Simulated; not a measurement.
# Simulated STM of Co monolayer on Ta(110), started antiferromagnetic, part 3 of 4

Wanted: filled- and empty-state images of Co monolayer on Ta(110), started antiferromagnetic.

Plane-wave DFT, PBE, built-in PAW (the session's first sound run).

So far, work function, upper face (eV): step 2 (relaxation) 4.04.

In doubt: warnings of the run leave room for a lower electronic state, so energies may not be the lowest and differences between runs may mislead.

### 3. Images and spectra (continued)

Level of this step: plane-wave DFT, PBE, built-in PAW; Tersoff-Hamann images.

States from -0.7 to 0 eV. Table of planar mean of the window's density by height over the top atom:

| height over the top atom (Å) | planar mean of the window's density (e/Å³) |
| --- | --- |
| 1.50 | 0.00523 |
| 1.75 | 0.00306 |
| 2.00 | 0.00175 |
| 2.25 | 0.00100 |
| 2.50 | 5.7e-4 |
| 2.75 | 3.3e-4 |
| 3.00 | 1.9e-4 |
| 3.25 | 1.1e-4 |
| 3.50 | 6.0e-5 |
| 3.75 | 3.4e-5 |
| 4.00 | 1.9e-5 |
| 4.25 | 1.1e-5 |
| 4.50 | 6.1e-6 |
| 4.75 | 3.4e-6 |
| 5.00 | 1.9e-6 |
| 5.25 | 1.1e-6 |
| 5.50 | 6.0e-7 |
| 5.75 | 3.4e-7 |
| 6.00 | 1.9e-7 |
| 6.25 | 1.1e-7 |
| 6.50 | 6.1e-8 |
| 6.75 | 3.5e-8 |
| 7.00 | 2.0e-8 |

Projected DOS per atom over height of the atomic layer and energy from the Fermi level. Layers: Ta2 Ta2 Ta2 Ta2 Co2 from below.

Values in states/eV, 22 rows by 5 columns, each cell a mean:
```
1.58 1.28 1.20 1.69 0.38
1.19 1.05 1.07 1.38 0.31
1.06 1.03 0.97 1.12 0.26
1.14 0.91 0.83 0.91 0.26
0.88 0.52 0.43 0.45 0.13
1.01 0.42 0.35 0.46 0.17
0.73 0.47 0.41 0.98 0.80
0.68 0.35 0.44 0.87 0.84
1.07 0.63 0.74 0.88 1.23
1.37 0.94 0.94 0.92 1.86
2.11 1.27 1.45 0.95 2.17
1.77 1.28 1.48 0.79 2.26
1.71 1.70 1.53 0.91 2.99
1.30 1.42 1.43 1.14 3.40
0.61 0.56 0.87 0.87 2.74
0.49 0.51 0.53 1.00 2.91
0.91 1.11 0.82 0.86 1.27
0.85 1.03 0.78 1.42 1.30
0.54 0.80 0.68 1.13 0.79
0.46 0.63 0.68 0.87 0.50
0.31 0.44 0.53 0.70 0.25
0.22 0.21 0.29 0.31 0.14
```
Columns: height of the atomic layer (Å) from 8.5 to 17.3 (not evenly spaced); rows upwards: energy from the Fermi level (eV) from -4.97 to 3.92.

Site moment by atom:

| atom | site moment (μB) |
| --- | --- |
| Ta1 | -0.01 |
| Ta2 | 0.01 |
| Ta3 | 0.01 |
| Ta4 | -0.01 |
| Ta5 | -0.01 |
| Ta6 | 0.01 |
| Ta7 | -0.09 |
| Ta8 | 0.09 |
| Co9 | 1.17 |
| Co10 | -1.17 |

Spin density in the ca plane at fractional y = 0.000, with atoms of Ta and Co within 0.2 Å of it.

Ten even steps from '0' (0.0 e/Å³) to '9' (3.1 e/Å³), each cell a mean:
```
00000000000000000000000154100000000000000000
00000000000000000000000000000000000000000000
00000000000000000000000000000000000000000000
00000000000000000000000000000000000000000000
00000000000000000000000000000000000000000000
00000000000000000000000000000000000000000000
00000000000000000000000000000000000000000000
00000000000000000000000000000000000000000000
00000000000000000000000000000000000000000000
00000000000000000000000000000000000000000000
00000000000000000000000011000000000000000000
00000000000000000000000297100000000000000000
```
Columns run along c (16.0 Å, from fractional 0.33 to 0.94 of the cell), rows up along a (4.7 Å). Atoms in or near the plane, at fractional coordinates: Ta at (0.33, 0.00), Ta at (0.42, 0.50), Ta at (0.51, 0.00), Ta at (0.60, 0.50), Co at (0.67, 0.00).

Band density in the ca plane at fractional y = 0.000, with atoms of Ta and Co within 0.2 Å of it.

Values in units of 1e-1 Å⁻³, 7 rows by 16 columns, each cell a mean:
```
0.2 0.1 0.1 0.1 0.2 0.1 0.1 0.0 1.0 1.5 0.0 0.0 0.0 0.0 0.0 0.0
0.1 0.0 0.1 0.1 0.1 0.1 0.1 0.1 0.1 0.1 0.0 0.0 0.0 0.0 0.0 0.0
0.1 0.1 0.2 0.1 0.1 0.1 0.1 0.2 0.0 0.0 0.0 0.0 0.0 0.0 0.0 0.0
0.1 0.1 0.2 0.2 0.1 0.1 0.1 0.2 0.1 0.0 0.0 0.0 0.0 0.0 0.0 0.0
0.1 0.1 0.1 0.1 0.1 0.1 0.1 0.1 0.0 0.0 0.0 0.0 0.0 0.0 0.0 0.0
0.1 0.1 0.1 0.1 0.1 0.1 0.1 0.1 0.1 0.2 0.0 0.0 0.0 0.0 0.0 0.0
0.2 0.1 0.1 0.1 0.2 0.2 0.1 0.0 1.9 2.7 0.1 0.0 0.0 0.0 0.0 0.0
```
Columns run along c (16.0 Å, from fractional 0.33 to 0.94 of the cell), rows up along a (4.7 Å). Atoms in or near the plane, at fractional coordinates: Ta at (0.33, 0.00), Ta at (0.42, 0.50), Ta at (0.51, 0.00), Ta at (0.60, 0.50), Co at (0.67, 0.00).

Band density in the ca plane at fractional y = 0.000, with atoms of Ta and Co within 0.2 Å of it.

Ten steps, logarithmic in the rise over the least value, from '0' (0.0 Å⁻³) to '9' (2.9 Å⁻³), each cell a mean:
```
33322111112223222111002588420000000000000000
32111111111123211111101344210000000000000000
22111111111122111111100111100000000000000000
21111122111111111112110000000000000000000000
11111232211111111112221000000000000000000000
11112322222111112221231000000000000000000000
11112232222111112212221000000000000000000000
11111122111111111112210000000000000000000000
21111112111122111111110011000000000000000000
32111111111122211111101222210000000000000000
33221111111123211111101466410000000000000000
23322111122332332111002699520000000000000000
```
Columns run along c (16.0 Å, from fractional 0.33 to 0.94 of the cell), rows up along a (4.7 Å). Atoms in or near the plane, at fractional coordinates: Ta at (0.33, 0.00), Ta at (0.42, 0.50), Ta at (0.51, 0.00), Ta at (0.60, 0.50), Co at (0.67, 0.00).

By hand: a state at energy E under a flat barrier decays with κ = 0.512 √(barrier in eV) Å⁻¹. For the window at +0.2 V the mean barrier is 4.03 − (+0.10) = 3.93 eV, so κ = 1.02 Å⁻¹ for states at the zone centre; the fit gives 1.07 Å⁻¹. It is larger, as for states with momentum along the surface, which decay faster.

Over the biases and setpoints the corrugation runs from 0.015 to 0.056 Å.

### 4. The same run with other settings

A run with a changed input: it repeats the earlier run that gave the images with kpoints.mp_grid.grid from [14, 18, 1] to [3, 5, 1]; its output block differs too.

File input.yaml:

```yaml
crystal:
  lattice:
    - [4.6810468915, 0.0, 0.0]
    - [0.0, 3.31, 0.0]
    - [0.0, 0.0, 25.9986242596]
  atoms:
    - { symbol: Ta, position: [0.0, 0.0, 0.3269403763] }
    - { symbol: Ta, position: [0.5, 0.5, 0.3269403763] }
    - { symbol: Ta, position: [0.0, 0.5, 0.4169652724] }
    - { symbol: Ta, position: [0.5, 0.0, 0.4169652724] }
    - { symbol: Ta, position: [0.0, 0.0, 0.5066188615] }
    - { symbol: Ta, position: [0.5, 0.5, 0.5066188164] }
    - { symbol: Ta, position: [0.0, 0.5, 0.5981244273] }
    - { symbol: Ta, position: [0.5, 0.0, 0.5981243237] }
    - { symbol: Co, position: [0.0, 0.0, 0.6673336059], spin: 3.0 }
    - { symbol: Co, position: [0.5, 0.5, 0.6673334752], spin: -3.0 }
magnetization:
  spin_polarized: true
kpoints:
  mp_grid: { grid: [3, 5, 1] }
hamiltonian:
  xc: pbe
scf:
  occupations: { method: fermi_dirac, width: 0.05 }
  convergence: { dr2_threshold: 1.0e-09 }
  n_extra_bands: 22
efield:
  axis: 3
  dipole_correction: true
  ramp_position: 0.97
  ramp_width: 0.06
output:
  band_densities: [{ e_range: [-0.7, 0] }, { e_range: [0, 0.7] }]
  write_potential: true
  write_density: true
  volumetric_format: npy
```

The run is started by

```
dft run input.yaml --threads 4 --pin off --max-ram 6144MiB --backend cpu --events-out ev --progress --plain --runs-dir out
```

Numbers of over 12 decimals in the logs are rounded to 6 here.

The program printed:

```text
[...]
Crystal: 10 atoms, lattice volume = 402.830 Å³
Basis set: ecut = 420 eV, 7931 PW (Γ)
Bands: 91, of which v1, the nominal top of the filled ones, is band 69 counted from 1 (68 counted from 0)
Symmetry: 4 space group operations
k-points: 6 of 15
[...]
Starting moments: Σ|m| = 6 μB on 2 of 10 sites
[...]
SCF iter   1: F=—  HF=-89709.982659 eV  |F-HF|=—  |Δ(HF+E_count)|=         —  Δρ=3.49e-2 (↑3.49e-2 ↓3.49e-2)  dr2=1.03e2  dr2_m=2.67e0  M=-0.001 μB ∫|m|=4.449 μB  β_m=0.30  ethr=3.10e-3  p=0.000 e·Å  D=3.44e-7 V/Å  ΔV_dip=-0.00 eV  dr2_dipole=5.78e0  V_vac-E_F(+/−)=7.53/7.53 eV  ⟨swp⟩=8.7  Hψ=5137  notcnv=0  defer=4
[...]
SCF iter   2: F=—  HF=-89706.398866 eV  |F-HF|=—  |Δ(HF+E_count)|=    3.58e0  Δρ=2.87e-2 (↑2.87e-2 ↓2.87e-2)  dr2=2.82e1  dr2_m=2.29e0  M=-0.000 μB ∫|m|=4.197 μB  β_m=0.30  ethr=3.10e-3  p=0.051 e·Å  D=2.27e-2 V/Å  ΔV_dip=-0.59 eV  dr2_dipole=3.09e-1  V_vac-E_F(+/−)=5.56/6.15 eV  ⟨swp⟩=3.0  Hψ=1836  notcnv=0  defer=114  κ⁻¹=1.0e0(r=1)
[...]
spin=Collinear: Resta preconditioning applied to the charge; magnetization (m = ρ↑ − ρ↓) channel mixes plain (no charge-response kernel on spin).
density mixer auto → broyden: gapped, with many states about μ (density of states about μ 2.21 of a free-electron gas's, 70 screened modes)
SCF iter   3: F=—  HF=-89705.406511 eV  |F-HF|=—  |Δ(HF+E_count)|=   9.92e-1  Δρ=2.95e-2 (↑2.95e-2 ↓2.95e-2)  dr2=3.42e1  dr2_m=2.75e0  M=-0.000 μB ∫|m|=3.232 μB  β_m=0.30  ethr=3.10e-3  p=0.159 e·Å  D=7.13e-2 V/Å  ΔV_dip=-1.85 eV  dr2_dipole=1.94e1  V_vac-E_F(+/−)=3.33/5.18 eV  ⟨swp⟩=4.2  Hψ=1916  notcnv=0  defer=114  κ⁻¹=3.5e-1(r=2)
[...]
SCF iter  27: F=-89705.693269 eV  HF=-89705.693269 eV  |F-HF|=9.31e-10  |Δ(HF+E_count)|=  1.46e-10  Δρ=2.26e-7 (↑2.26e-7 ↓1.06e-7)  dr2=9.11e-10  dr2_m=3.49e-11  M=-0.000 μB ∫|m|=2.954 μB  ethr=1.00e-12  p=0.065 e·Å  D=2.93e-2 V/Å  ΔV_dip=-0.76 eV  dr2_dipole=1.94e-10  V_vac-E_F(+/−)=4.03/4.79 eV  ⟨swp⟩=12.1  Hψ=4419  notcnv=0
SCF 1 converged in 27 iterations: F = -89705.693269 eV  dr2 = 9.11e-10
[...]
this state was not tested for a lower state beside it, because the mixer in use, unlike msr1, does not test its closes by its own steps (another_mixer; see scf.mixing.algorithm and scf.lower_state_search)
SCF converged after 27 iterations
Magnetization: -0.0000 μB (69.0000 up, 69.0000 down)
Absolute magnetization: 2.9554 μB (∫|ρ↑−ρ↓|, with the PAW one-centre terms)
[...]
Per-site moments (μB) at R_I (Å): [(-0.000783688, 1.182449), (0.000783483, 1.182449), (0.00977159, 1.179200), (-0.00977156, 1.179200), (-0.018015, 1.179200), (0.018014, 1.179200), (-0.089144, 1.008447), (0.089144, 1.008447), (1.156261, 1.008447), (-1.156261, 1.008447)]
Free energy (F): -89705.693269 eV
[...]
Internal energy: -89705.602969 eV  (E = F + TS)
E sigma→0 (E₀):  -89705.648119 eV
Entropy (-TS):   -0.090299 eV (-9.030 meV/atom)
Fermi energy:    5.252691 eV
Dipole field:    D = 0.029293 V/Å  (p = 0.065212 e·Å, saw-weighted, corrected)
Work function:   Φ+ = 4.0251 eV   Φ− = 4.7867 eV
[...]
--- Band table (eV; the first three rows and the last of 12) ---
  k-point 0 ↑: bands = [... 65 lower, 5.0723, 5.4281, 5.5652, 5.6955, 5.7730, 5.8356, 6.0191, 6.1757, ... 18 higher]
  k-point 1 ↑: bands = [... 65 lower, 4.8837, 4.9318, 5.1134, 5.2316, 5.4357, 5.6329, 5.7129, 5.9011, ... 18 higher]
  k-point 2 ↑: bands = [... 65 lower, 4.4839, 4.5405, 4.6738, 4.7408, 4.9448, 5.4680, 5.6353, 5.6973, ... 18 higher]
  k-point 5 ↓: bands = [... 65 lower, 4.7820, 4.9844, 5.0874, 5.1468, 5.1911, 5.4829, 5.6952, 5.7181, ... 18 higher]
--- Band densities, each state counted as filled ---
  window                                       electrons  max residual (eV)  cut levels
  e_range: [-0.7, 0]                 5.333333 + 5.333333             3.2e-6           0
  e_range: [0, 0.7]                  3.800000 + 3.800000             2.8e-4           0
```

The job ended after 25 s (4 threads of Intel Xeon Platinum 8488C (Sapphire Rapids), shared host; peak memory 1.3 GiB; 93 s of CPU time).

| quantity | this run | earlier run | difference |
| --- | --- | --- | --- |
| work function, upper face (eV) | 4.025 | 4.031 | -0.0056 |
| work function, lower face (eV) | 4.787 | 4.787 | -1.7e-4 |
| dipole along the normal (e·Å) | 0.06521 | 0.06475 | 4.6e-4 |
| decay constant at -0.7 V (Å⁻¹) | 1.119 | 1.147 | -0.028 |
| corrugation at -0.7 V, setpoint from 3.5 Å (Å) | 0.03850 | 0.01731 | 0.021 |
| corrugation at -0.7 V, setpoint from 3.5 Å, polarised tip (Å) | 0.09065 | 0.1508 | -0.060 |
| decay constant at +0.7 V (Å⁻¹) | 0.9945 | 1.009 | -0.014 |
| corrugation at +0.7 V, setpoint from 3.5 Å (Å) | 0.03788 | 0.03106 | 0.0068 |

What moves beyond 0.01 in its unit (for the dipole 0.5 % and 5e-5 e·Å, for corrugations under 0.1 Å a tenth of their size): corrugation at -0.7 V, setpoint from 3.5 Å (+0.0212 Å), corrugation at -0.7 V, setpoint from 3.5 Å, polarised tip (-0.0601 Å), decay constant at -0.7 V (-0.0276 Å⁻¹), corrugation at +0.7 V, setpoint from 3.5 Å (+0.00682 Å) and dipole along the normal (+0.000463 e·Å), among others.

The change shows in the results, which are not taken further.

(Continued in part 4 of 4.)

[Logs are printed without paths, hosts, clocks, repeated set-up lines and the standing remarks that a program may print on its own settings, such as how far it seeks lower states.]

[Hosts, paths, dates, database ids (printed as entryN), source tags and the programs' standing remarks are cut or masked in the printed files.]
